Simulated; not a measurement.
## (ZnO)1(SiC)3 [0001] superlattice, started as wurtzite: phonon inputs changed

Aim: a phonon run on (ZnO)1(SiC)3 [0001] superlattice, started as wurtzite at the usual settings, then tests of other inputs against it.

Calculated with an electronic-structure code; DFT PBEsol, scalar-relativistic, plane waves, PAW.

The structure was built from a prototype and need not be the compound's stable phase.

**1. The structure**

It takes space group P3m1 (No. 156, trigonal). The conventional cell has a = 3.136 Å, b = 3.136 Å, c = 10.559 Å, α = 90.00°, β = 90.00°, γ = 120.00°. C has 4 Si at 1.85 to 1.93 Å nearest. C has 4 Si at 1.86 to 1.93 Å nearest. Nearest to C lie 1 Si at 1.85 Å and 3 Zn at 1.92 Å. Nearest to O lie 3 Si at 1.88 Å. Nearest to Si lie 1 C at 1.85 Å and 3 O at 1.88 Å. Nearest to Si lie 4 C at 1.86 to 1.93 Å. Farther neighbours and most contacts between anions are not listed.

**2. Modes at Γ**

The cell comes from relaxations at this level that are not shown. The zone centre is the only wavevector solved here; it holds the modes that light can see, as far as symmetry allows. No field response is asked, since the mesh shows no gap.

input.yaml reads:

```yaml
crystal:
  lattice:
    - [3.1360746989, 0.0, 0.0]
    - [-1.5680373494, 2.7159203574, 0.0]
    - [0.0, 0.0, 10.5585805582]
  atoms:
    - { symbol: C, position: [0.6666666667, 0.3333333333, 0.4407251487] }
    - { symbol: C, position: [0.3333333333, 0.6666666667, 0.6804485847] }
    - { symbol: C, position: [0.6666666667, 0.3333333333, 0.9189847723] }
    - { symbol: O, position: [0.3333333333, 0.6666666667, 0.2180123205] }
    - { symbol: Si, position: [0.6666666667, 0.3333333333, 0.2654798] }
    - { symbol: Si, position: [0.3333333333, 0.6666666667, 0.5040276791] }
    - { symbol: Si, position: [0.6666666667, 0.3333333333, 0.7437278325] }
    - { symbol: Zn, position: [0.3333333333, 0.6666666667, -0.0214061376] }
kpoints:
  mp_grid: { grid: [15, 15, 4] }
hamiltonian:
  xc: pbesol
scf:
  occupations: { method: methfessel_paxton, width: 0.2 }
output:
  eigenvalues: true
phonons:
  method: dfpt
```

On the command line:

```sh
$ dft run input.yaml --threads 8 --pin off --max-ram 14336MiB --backend cpu --events-out ev --progress --plain --runs-dir out
```

Numbers of over 12 decimals in the logs are rounded to 6 here.

Log:

```text
Engine: dft, aarch64-unknown-linux-gnu
Pseudopotentials: kind: paw
Pseudopotential: C, paw, valence charge 4, recommended cutoff 420 eV (normal), C.paw
Pseudopotential: O, paw, valence charge 6, recommended cutoff 420 eV (normal), O.paw
Pseudopotential: Si, paw, valence charge 4, recommended cutoff 420 eV (normal), Si.paw
Pseudopotential: Zn, paw, valence charge 12, recommended cutoff 420 eV (normal), Zn.paw
Functional definition: PBEsol
  exchange = pbesol_x
  correlation = pbesol_c
Crystal: 8 atoms, lattice volume = 89.931 Å³
Basis set: ecut = 420 eV, 1739 PW (Γ), exchange–correlation on 48×48×144 points (8 copies of the dense FFT grid, shifted against one another)
Bands: 29, of which v1, the nominal top of the filled ones, is band 21 counted from 1 (20 counted from 0)
Symmetry: 6 space group operations
k-points: 248 of 900 (irreducible under 2 space group operations, time reversal used)
Non-local potential: C, projectors of the file, l = 0: 2, l = 1: 2, l = 2: 1
Non-local potential: O, projectors of the file, l = 0: 2, l = 1: 2, l = 2: 1
Non-local potential: Si, projectors of the file, l = 0: 2, l = 1: 2, l = 2: 2
Non-local potential: Zn, projectors of the file, l = 0: 2, l = 1: 2, l = 2: 3, l = 3: 1
PAW form: soft (Blöchl's): semilocal exchange-correlation on the pseudo side does not see the compensation charge
PAW frozen core: C, regenerated for the run's functional, and the local potential with it (the file was generated under x = pbe(κ = 0.804, μ = 0.219515), c = pbe(β = 0.066725))
PAW frozen core: O, regenerated for the run's functional, and the local potential with it (the file was generated under x = pbe(κ = 0.804, μ = 0.219515), c = pbe(β = 0.066725))
PAW frozen core: Si, regenerated for the run's functional, and the local potential with it (the file was generated under x = pbe(κ = 0.804, μ = 0.219515), c = pbe(β = 0.066725))
PAW frozen core: Zn, regenerated for the run's functional, and the local potential with it (the file was generated under x = pbe(κ = 0.804, μ = 0.219515), c = pbe(β = 0.066725))
PAW one-centre angular grid: C, 110 points (default); XC on 64 Gauss nodes
PAW one-centre angular grid: O, 110 points (default); XC on 64 Gauss nodes
PAW one-centre angular grid: Si, 110 points (default); XC on 64 Gauss nodes
PAW one-centre angular grid: Zn, 590 points (default); XC on 64 Gauss nodes
Initial density: superposition of atomic densities (neutral atoms: chi_scale 0, normalization atom), corrected by the library's trained network
Initial wavefunctions: pseudopotential atomic-orbital guess
Functional: x = pbesol(κ = 0.804, μ = 0.123457), c = pbesol(β = 0.046)
SCF iter   1: F=—  HF=-6444.254601 eV  |F-HF|=—  |Δ(HF+E_count)|=         —  Δρ=1.45e-2  dr2=5.36e-1  ethr=1.77e-3  ⟨swp⟩=6.0  Hψ=36286  notcnv=0
preconditioner: auto → Kerker (q_TF=auto, 2.403 Å⁻¹)  [metal: Δε(μ)=0.018 eV  Ē_g=11.400 eV  σ=0.200 eV  W_gap=0.08  n_scr=26 (ndim 8)  ℏωp=25.4 eV  f_vac=0.000  D(μ)=2.03/eV (n_scr^D=6)]
SCF iter   2: F=—  HF=-6444.204928 eV  |F-HF|=—  |Δ(HF+E_count)|=   4.97e-2  S|Δr|=    0.00e0  Δρ=6.03e-3  dr2=1.72e-1  ethr=1.28e-3  ⟨swp⟩=1.0  Hψ=9176  notcnv=0
SCF iter   3: F=—  HF=-6444.189802 eV  |F-HF|=—  |Δ(HF+E_count)|=   1.51e-2  S|Δr|=    0.00e0  Δρ=3.48e-3  dr2=4.40e-2  ethr=4.09e-4  ⟨swp⟩=2.2  Hψ=10493  notcnv=0
SCF iter   4: F=—  HF=-6444.184904 eV  |F-HF|=—  |Δ(HF+E_count)|=   4.90e-3  S|Δr|=    0.00e0  Δρ=1.48e-3  dr2=1.40e-2  ethr=1.05e-4  ⟨swp⟩=2.0  Hψ=9102  notcnv=0
SCF iter   5: F=—  HF=-6444.182785 eV  |F-HF|=—  |Δ(HF+E_count)|=   2.12e-3  S|Δr|=    0.00e0  Δρ=5.48e-4  dr2=2.69e-3  ethr=3.34e-5  ⟨swp⟩=1.1  Hψ=7870  notcnv=0  defer=1
SCF iter   6: F=—  HF=-6444.182314 eV  |F-HF|=—  |Δ(HF+E_count)|=   4.70e-4  S|Δr|=    0.00e0  Δρ=2.31e-4  dr2=3.53e-4  ethr=6.40e-6  ⟨swp⟩=1.9  Hψ=7350  notcnv=0  defer=1
SCF iter   7: F=—  HF=-6444.182273 eV  |F-HF|=—  |Δ(HF+E_count)|=   4.11e-5  S|Δr|=    0.00e0  Δρ=8.27e-5  dr2=5.04e-5  ethr=8.39e-7  ⟨swp⟩=2.1  Hψ=7601  notcnv=0  defer=1
SCF iter   8: F=—  HF=-6444.182269 eV  |F-HF|=—  |Δ(HF+E_count)|=   4.27e-6  S|Δr|=    0.00e0  Δρ=4.39e-5  dr2=1.21e-5  ethr=1.20e-7  ⟨swp⟩=1.8  Hψ=7884  notcnv=0  defer=1
SCF iter   9: F=—  HF=-6444.182267 eV  |F-HF|=—  |Δ(HF+E_count)|=   1.93e-6  S|Δr|=    0.00e0  Δρ=1.93e-5  dr2=3.29e-6  ethr=2.88e-8  ⟨swp⟩=1.2  Hψ=6687  notcnv=0  defer=1
SCF iter  10: F=—  HF=-6444.182265 eV  |F-HF|=—  |Δ(HF+E_count)|=   1.68e-6  S|Δr|=    0.00e0  Δρ=8.61e-6  dr2=2.94e-7  ethr=7.82e-9  ⟨swp⟩=1.9  Hψ=8839  notcnv=0  defer=1
SCF iter  11: F=—  HF=-6444.182265 eV  |F-HF|=—  |Δ(HF+E_count)|=   3.22e-8  S|Δr|=    0.00e0  Δρ=7.36e-6  dr2=5.46e-8  ethr=6.99e-10  ⟨swp⟩=2.0  Hψ=9945  notcnv=0  defer=1
SCF iter  12: F=—  HF=-6444.182265 eV  |F-HF|=—  |Δ(HF+E_count)|=   4.30e-9  S|Δr|=    0.00e0  Δρ=7.88e-6  dr2=4.87e-8  ethr=1.30e-10  ⟨swp⟩=2.0  Hψ=11039  notcnv=0  defer=1
SCF iter  13: F=—  HF=-6444.182265 eV  |F-HF|=—  |Δ(HF+E_count)|=   1.62e-8  S|Δr|=    0.00e0  Δρ=9.68e-7  dr2=1.12e-9  ethr=1.16e-10  ⟨swp⟩=2.0  Hψ=9899  notcnv=0  defer=1
SCF iter  14: F=—  HF=-6444.182265 eV  |F-HF|=—  |Δ(HF+E_count)|=  4.66e-10  S|Δr|=    0.00e0  Δρ=2.68e-7  dr2=2.59e-10  ethr=2.67e-12  ⟨swp⟩=2.1  Hψ=10840  notcnv=0  defer=1
SCF iter  15: F=—  HF=-6444.182265 eV  |F-HF|=—  |Δ(HF+E_count)|=  9.09e-12  S|Δr|=    0.00e0  Δρ=1.05e-7  dr2=6.91e-11  ethr=1.00e-12  ⟨swp⟩=1.0  Hψ=6642  notcnv=0  defer=1
SCF iter  16: F=-6444.182265 eV  HF=-6444.182265 eV  |F-HF|=1.82e-12  |Δ(HF+E_count)|=  7.28e-12  S|Δr|=    0.00e0  Δρ=2.80e-8  dr2=1.87e-12  ethr=1.00e-12  ⟨swp⟩=10.6  Hψ=39269  notcnv=0
SCF 1 converged in 16 iterations: F = -6444.182265 eV  dr2 = 1.87e-12
  greatest PAW one-centre occupation: 0.985 electrons in one spin orbital (limit 2), on the Zn atom at site 7 (counted from 0), in its partial waves of l = 2
DFPT response loops at Γ: preconditioner auto → Kerker (q_TF=auto, 2.403 Å⁻¹) (partly filled bands, converged f_vac=0.000); β = 1.00, the filter's whole step (`scf.mixing.beta` (0.50) is not read by the response loops under this deck's `scf.mixing.preconditioner`; to damp them name `kerker` or `kerker_dos`, under which they read `scf.mixing.beta`, and type it under 1.00, their step now; both keys bind the ground state too); Broyden in place of MSR1
SCF converged after 16 iterations
Stability not checked: this state was not tested for a lower state beside it, because cold or Methfessel-Paxton smearing, or corrected tetrahedra, fill the levels in a way that the test cannot read (fill_not_monotonic; see scf.lower_state_search)
Free energy (F): -6444.182265 eV
Harris-Foulkes:  -6444.182265 eV  (|F-HF|=1.82e-12)
Internal energy: -6444.182843 eV  (E = F + TS)
E sigma→0 (E₀):  -6444.182410 eV
Entropy (-TS):   0.000577 eV (0.072 meV/atom)
Fermi energy:    9.874784 eV
--- Per-component energies (eV) ---
  E_band       = 93.989823
  E_kinetic    = 704.485319
  E_local      = -3012.828722  (includes V_loc(G=0)·N_el)
  E_nonlocal   = 813.071781
  E_hartree    = 1254.267848
  E_xc         = -521.075061
  E_vxc        = -471.658092  (∫ρ·V_xc dr)
  E_paw        = -3718.549917  (= ΣΔE_a)
  E_vpaw       = -447.618239  (= ΣTr[D̂ρ^β])
  E_aug_tail   = 0.002052  (compensation charges beyond the density's cutoff)
  E_ewald      = -1964.546769
  E_core_change = 0.990626  (= ΣΔE_core)
  E_smearing   = 0.000577  (= −TS)
  E_closure    = 0.000000  (closes the sum)
  Σ components = -6444.182265   (vs F -6444.182265, Δ=0.00e0)
--- Band table (eV; the first three rows and the last of 248) ---
  k-point 0: bands = [... 17 lower, 8.2233, 8.3670, 8.3670, 11.4467, 11.4467, 13.0668, 13.7885, 14.3339, ... 4 higher]
  k-point 1: bands = [... 17 lower, 8.3679, 8.3679, 8.5387, 11.4465, 11.4465, 13.0406, 13.6412, 14.3298, ... 4 higher]
  k-point 2: bands = [... 17 lower, 8.3687, 8.3687, 8.7502, 11.4466, 11.4466, 13.0044, 13.5244, 14.3259, ... 4 higher]
  k-point 247: bands = [... 17 lower, 5.6508, 6.6355, 7.7207, 8.4179, 10.9807, 11.7758, 13.1623, 13.4702, ... 4 higher]
--- Phonons (Γ-DFPT): 16 representative perturbations + reference, on 248 of 900 k-points (Σ response iterations 55) ---
  k mesh reduced under 2 symmetry operations, with k and −k counted as one. Each operation leaves every solved perturbation unchanged. A smaller set is not used because it would not reduce the number of displacements times k-points to solve
  ASR residual: 8.353e-5 → 0.000e0 eV/Å²; symmetrization residual: 8.401e-6 eV/Å²
  ASR residual per site (eV/Å²): 4.54e-5 2.90e-5 2.08e-5 5.04e-5 6.25e-5 6.19e-5 8.35e-5 1.58e-5
  Γ frequencies (cm⁻¹): 0.00 0.00 0.00 80.29 80.29 150.14 163.83 163.83 227.10 227.10 298.41 327.43 327.43 422.60 540.74 620.95 620.95 672.92 672.92 694.40 694.40 765.95 829.69 867.47
  non-analytic LO–TO correction: not included (Born effective charges unavailable; polar crystals: no LO–TO splitting at Γ)
```

Run time: 2.2 min. Hardware: 8 threads of Arm Neoverse V2, shared host; peak memory 2.6 GiB; 16 min of CPU time.

The column dr2 measures how far the density is from self-consistency, as an energy; F and HF (Harris–Foulkes) agree once it is small.

This step gave:

| Item | Value |
| --- | --- |
| volume per atom | 11.24 Å³ |
| gap on the k-mesh | 0 eV |
| sum-rule residual before enforcement | 8.35e-5 eV/Å² |
| point group | 3m |
| highest optical mode at the zone centre (no LO-TO term) | 867.5 cm⁻¹ |
| lowest optical zone-centre mode | 80.29 cm⁻¹ |

Patterns of degenerate modes are one choice out of their space. Modes at Γ, with each element's share of the kinetic energy:

| mode | frequency (cm⁻¹) | symmetry | C % | O % | Si % | Zn % |
| --- | --- | --- | --- | --- | --- | --- |
| 1 | 0.0 | acoustic | 18 | 8 | 42 | 32 |
| 2 | 0.0 | acoustic | 18 | 8 | 42 | 32 |
| 3 | 0.0 | acoustic | 18 | 8 | 42 | 32 |
| 4 | 80.3 | E | 11 | 12 | 31 | 45 |
| 5 | 80.3 | E | 11 | 12 | 31 | 45 |
| 6 | 150.1 | A1 | 6 | 11 | 22 | 61 |
| 7 | 163.8 | E | 17 | 11 | 64 | 8 |
| 8 | 163.8 | E | 17 | 11 | 64 | 8 |
| 9 | 227.1 | E | 22 | 4 | 73 | 1 |
| 10 | 227.1 | E | 22 | 4 | 73 | 1 |
| 11 | 298.4 | A1 | 16 | 27 | 51 | 6 |
| 12 | 327.4 | E | 0 | 65 | 35 | 0 |
| 13 | 327.4 | E | 0 | 65 | 35 | 0 |
| 14 | 422.6 | A1 | 16 | 42 | 41 | 0 |
| 15 | 540.7 | A1 | 11 | 11 | 78 | 0 |
| 16 | 621.0 | E | 87 | 0 | 0 | 13 |
| 17 | 621.0 | E | 87 | 0 | 0 | 13 |
| 18 | 672.9 | E | 73 | 0 | 27 | 0 |
| 19 | 672.9 | E | 73 | 0 | 27 | 0 |
| 20 | 694.4 | E | 71 | 0 | 29 | 0 |
| 21 | 694.4 | E | 71 | 0 | 29 | 0 |
| 22 | 766.0 | A1 | 76 | 1 | 24 | 0 |
| 23 | 829.7 | A1 | 75 | 0 | 25 | 0 |
| 24 | 867.5 | A1 | 82 | 0 | 18 | 0 |

Displacements in mode 4 (80.3 cm⁻¹), the largest set to 1:
```
C1  -0.05 -0.67  0.00
C2  -0.01 -0.10  0.00
C3   0.06  0.85  0.00
O4  -0.07 -0.96  0.00
Si5 -0.07 -1.00  0.00
Si6 -0.04 -0.60  0.00
Si7  0.00 -0.02  0.00
Zn8  0.06  0.92  0.00
```

Displacements in mode 21 (694.4 cm⁻¹), the largest set to 1:
```
C1   0.00  0.80  0.00
C2   0.01  1.00  0.00
C3   0.00  0.07  0.00
O4   0.00 -0.02  0.00
Si5  0.00 -0.02  0.00
Si6  0.00 -0.37  0.00
Si7  0.00 -0.38  0.00
Zn8  0.00 -0.01  0.00
```

Before it was imposed, the acoustic sum rule was missed by 8.4e-5 eV/Å². Small misses are needed for a sound result but don't prove that mesh and cutoff are converged. The lowest optical mode is real, 80.3 cm⁻¹.

**3. Test: a larger cell**

The change under test: a larger cell. A larger cell should soften most modes. Against the base run the input also has a 2×2×1 q mesh, a 16×16×4 k mesh and a cap on SCF iterations.

Edit input.yaml of step 2 so:

```diff
@@ -2,5 +2,5 @@
   lattice:
-    - [3.1360746989, 0.0, 0.0]
-    - [-1.5680373494, 2.7159203574, 0.0]
-    - [0.0, 0.0, 10.5585805582]
+    - [3.3242391808, 0.0, 0.0]
+    - [-1.6621195904, 2.8788755788, 0.0]
+    - [0.0, 0.0, 11.1920953916]
   atoms:
@@ -15,3 +15,3 @@
 kpoints:
-  mp_grid: { grid: [15, 15, 4] }
+  mp_grid: { grid: [16, 16, 4] }
 hamiltonian:
@@ -20,2 +20,3 @@
   occupations: { method: methfessel_paxton, width: 0.2 }
+  max_iter: 90
 output:
@@ -24 +25,9 @@
   method: dfpt
+  qmesh: [2, 2, 1]
+  temperatures: { t_max: 1000, t_step: 50 }
+  qpath:
+    path:
+      - [[0.0, 0.0, 0.0], [0.5, 0.0, 0.0], [0.33333333, 0.33333333, 0.0], [0.0, 0.0, 0.0], [0.0, 0.0, 0.5], [0.5, 0.0, 0.5], [0.33333333, 0.33333333, 0.5], [0.0, 0.0, 0.5]]
+      - [[0.5, 0.0, 0.5], [0.5, 0.0, 0.0]]
+      - [[0.33333333, 0.33333333, 0.5], [0.33333333, 0.33333333, 0.0]]
+    npoints: 10
```

Log:

```text
Engine: dft, aarch64-unknown-linux-gnu
Pseudopotentials: kind: paw
Pseudopotential: C, paw, valence charge 4, recommended cutoff 420 eV (normal), C.paw
Pseudopotential: O, paw, valence charge 6, recommended cutoff 420 eV (normal), O.paw
Pseudopotential: Si, paw, valence charge 4, recommended cutoff 420 eV (normal), Si.paw
Pseudopotential: Zn, paw, valence charge 12, recommended cutoff 420 eV (normal), Zn.paw
Functional definition: PBEsol
  exchange = pbesol_x
  correlation = pbesol_c
Crystal: 8 atoms, lattice volume = 107.109 Å³
Basis set: ecut = 420 eV, 2113 PW (Γ), exchange–correlation on 48×48×150 points (8 copies of the dense FFT grid, shifted against one another)
Bands: 29, of which v1, the nominal top of the filled ones, is band 21 counted from 1 (20 counted from 0)
Symmetry: 6 space group operations
k-points: 111 of 1024 (time reversal used)
Non-local potential: C, projectors of the file, l = 0: 2, l = 1: 2, l = 2: 1
Non-local potential: O, projectors of the file, l = 0: 2, l = 1: 2, l = 2: 1
Non-local potential: Si, projectors of the file, l = 0: 2, l = 1: 2, l = 2: 2
Non-local potential: Zn, projectors of the file, l = 0: 2, l = 1: 2, l = 2: 3, l = 3: 1
PAW form: soft (Blöchl's): semilocal exchange-correlation on the pseudo side does not see the compensation charge
PAW frozen core: C, regenerated for the run's functional, and the local potential with it (the file was generated under x = pbe(κ = 0.804, μ = 0.219515), c = pbe(β = 0.066725))
PAW frozen core: O, regenerated for the run's functional, and the local potential with it (the file was generated under x = pbe(κ = 0.804, μ = 0.219515), c = pbe(β = 0.066725))
PAW frozen core: Si, regenerated for the run's functional, and the local potential with it (the file was generated under x = pbe(κ = 0.804, μ = 0.219515), c = pbe(β = 0.066725))
PAW frozen core: Zn, regenerated for the run's functional, and the local potential with it (the file was generated under x = pbe(κ = 0.804, μ = 0.219515), c = pbe(β = 0.066725))
PAW one-centre angular grid: C, 110 points (default); XC on 64 Gauss nodes
PAW one-centre angular grid: O, 110 points (default); XC on 64 Gauss nodes
PAW one-centre angular grid: Si, 110 points (default); XC on 64 Gauss nodes
PAW one-centre angular grid: Zn, 590 points (default); XC on 64 Gauss nodes
Initial density: superposition of atomic densities (neutral atoms: chi_scale 0, normalization atom), corrected by the library's trained network
Initial wavefunctions: pseudopotential atomic-orbital guess
Functional: x = pbesol(κ = 0.804, μ = 0.123457), c = pbesol(β = 0.046)
SCF iter   1: F=—  HF=-6442.974589 eV  |F-HF|=—  |Δ(HF+E_count)|=         —  Δρ=1.35e-2  dr2=7.93e-1  ethr=1.77e-3  ⟨swp⟩=5.9  Hψ=15733  notcnv=0
preconditioner: auto → Kerker (q_TF=auto, 2.334 Å⁻¹)  [metal: Δε(μ)=0.007 eV  Ē_g=10.317 eV  σ=0.200 eV  W_gap=0.03  n_scr=26 (ndim 8)  ℏωp=23.3 eV  f_vac=0.003  D(μ)=1.96/eV (n_scr^D=6)]
SCF iter   2: F=—  HF=-6442.914410 eV  |F-HF|=—  |Δ(HF+E_count)|=   6.02e-2  S|Δr|=    0.00e0  Δρ=5.99e-3  dr2=3.09e-1  ethr=1.77e-3  ⟨swp⟩=1.0  Hψ=4107  notcnv=0
SCF iter   3: F=—  HF=-6442.889522 eV  |F-HF|=—  |Δ(HF+E_count)|=   2.49e-2  S|Δr|=    0.00e0  Δρ=3.28e-3  dr2=5.81e-2  ethr=7.36e-4  ⟨swp⟩=1.0  Hψ=2962  notcnv=0
SCF iter   4: F=—  HF=-6442.883473 eV  |F-HF|=—  |Δ(HF+E_count)|=   6.05e-3  S|Δr|=    0.00e0  Δρ=2.18e-3  dr2=2.61e-2  ethr=1.38e-4  ⟨swp⟩=2.0  Hψ=4754  notcnv=0  defer=1
SCF iter   5: F=—  HF=-6442.879504 eV  |F-HF|=—  |Δ(HF+E_count)|=   3.97e-3  S|Δr|=    0.00e0  Δρ=7.21e-4  dr2=6.35e-3  ethr=6.20e-5  ⟨swp⟩=2.5  Hψ=4557  notcnv=0  defer=1
SCF iter   6: F=—  HF=-6442.878556 eV  |F-HF|=—  |Δ(HF+E_count)|=   9.48e-4  S|Δr|=    0.00e0  Δρ=3.81e-4  dr2=1.08e-3  ethr=1.51e-5  ⟨swp⟩=1.9  Hψ=3131  notcnv=0  defer=1
SCF iter   7: F=—  HF=-6442.878423 eV  |F-HF|=—  |Δ(HF+E_count)|=   1.33e-4  S|Δr|=    0.00e0  Δρ=1.26e-4  dr2=1.52e-4  ethr=2.56e-6  ⟨swp⟩=2.2  Hψ=3452  notcnv=0  defer=1
SCF iter   8: F=—  HF=-6442.878415 eV  |F-HF|=—  |Δ(HF+E_count)|=   8.05e-6  S|Δr|=    0.00e0  Δρ=5.60e-5  dr2=3.27e-5  ethr=3.63e-7  ⟨swp⟩=1.5  Hψ=3022  notcnv=0  defer=1
SCF iter   9: F=—  HF=-6442.878412 eV  |F-HF|=—  |Δ(HF+E_count)|=   3.45e-6  S|Δr|=    0.00e0  Δρ=2.74e-5  dr2=6.03e-6  ethr=7.78e-8  ⟨swp⟩=1.2  Hψ=3004  notcnv=0  defer=1
SCF iter  10: F=—  HF=-6442.878411 eV  |F-HF|=—  |Δ(HF+E_count)|=   9.89e-7  S|Δr|=    0.00e0  Δρ=1.30e-5  dr2=5.24e-7  ethr=1.43e-8  ⟨swp⟩=2.1  Hψ=3779  notcnv=0  defer=1
SCF iter  11: F=—  HF=-6442.878411 eV  |F-HF|=—  |Δ(HF+E_count)|=   4.68e-8  S|Δr|=    0.00e0  Δρ=5.07e-6  dr2=6.47e-8  ethr=1.25e-9  ⟨swp⟩=2.6  Hψ=5462  notcnv=0  defer=17
SCF iter  12: F=—  HF=-6442.878411 eV  |F-HF|=—  |Δ(HF+E_count)|=   3.95e-9  S|Δr|=    0.00e0  Δρ=3.20e-6  dr2=6.56e-9  ethr=1.54e-10  ⟨swp⟩=2.0  Hψ=4514  notcnv=0  defer=17
SCF iter  13: F=—  HF=-6442.878411 eV  |F-HF|=—  |Δ(HF+E_count)|=   1.44e-9  S|Δr|=    0.00e0  Δρ=1.83e-6  dr2=3.02e-9  ethr=1.56e-11  ⟨swp⟩=2.0  Hψ=4808  notcnv=0  defer=17
SCF iter  14: F=—  HF=-6442.878411 eV  |F-HF|=—  |Δ(HF+E_count)|=   1.54e-9  S|Δr|=    0.00e0  Δρ=6.49e-7  dr2=4.01e-10  ethr=7.19e-12  ⟨swp⟩=2.0  Hψ=3943  notcnv=0  defer=17
SCF iter  15: F=—  HF=-6442.878411 eV  |F-HF|=—  |Δ(HF+E_count)|=  8.55e-11  S|Δr|=    0.00e0  Δρ=1.86e-7  dr2=5.70e-11  ethr=1.00e-12  ⟨swp⟩=2.2  Hψ=4225  notcnv=0  defer=17
SCF iter  16: F=-6442.878411 eV  HF=-6442.878411 eV  |F-HF|=9.09e-12  |Δ(HF+E_count)|=  6.37e-12  S|Δr|=    0.00e0  Δρ=3.86e-8  dr2=7.36e-12  ethr=1.00e-12  ⟨swp⟩=10.8  Hψ=17510  notcnv=0
SCF 1 converged in 16 iterations: F = -6442.878411 eV  dr2 = 7.36e-12
[...]
phonons: the bands overlap, so this run is a metal and interpolates without the dipole-dipole term. If the crystal is really an insulator or semiconductor, its LO-TO splitting is missing
NSCF: frozen V_eff on 111 k-points
NSCF: frozen V_eff on 282 k-points
DFPT response loops at q = (0, 0, 0) (fractional): preconditioner auto → Kerker (q_TF=auto, 2.334 Å⁻¹) (partly filled bands, converged f_vac=0.001); β = 1.00, the filter's whole step (`scf.mixing.beta` (0.50) is not read by the response loops under this deck's `scf.mixing.preconditioner`; to damp them name `kerker` or `kerker_dos`, under which they read `scf.mixing.beta`, and type it under 1.00, their step now; both keys bind the ground state too); Broyden in place of MSR1
NSCF: frozen V_eff on 564 k-points
DFPT response loops at q = (0, -0.5, 0) (fractional): mixed as the last ones told, above
```

The job ended after 4 min (8 threads; peak memory 2.3 GiB).

The run was cut off at the time limit after its SCF cycle had converged; no result of it is taken.

The program's message: “Warning: RAYON_”

The fault put into the input: a cell 6 % too long on each side.

[end of part 1 of 2]

[Logs are printed without paths, hosts, clocks, repeated set-up lines and the standing remarks that a program may print on its own settings, such as how far it seeks lower states.]

[Hosts, paths, dates, database ids (printed as entryN), source tags and the programs' standing remarks are cut or masked in the printed files.]
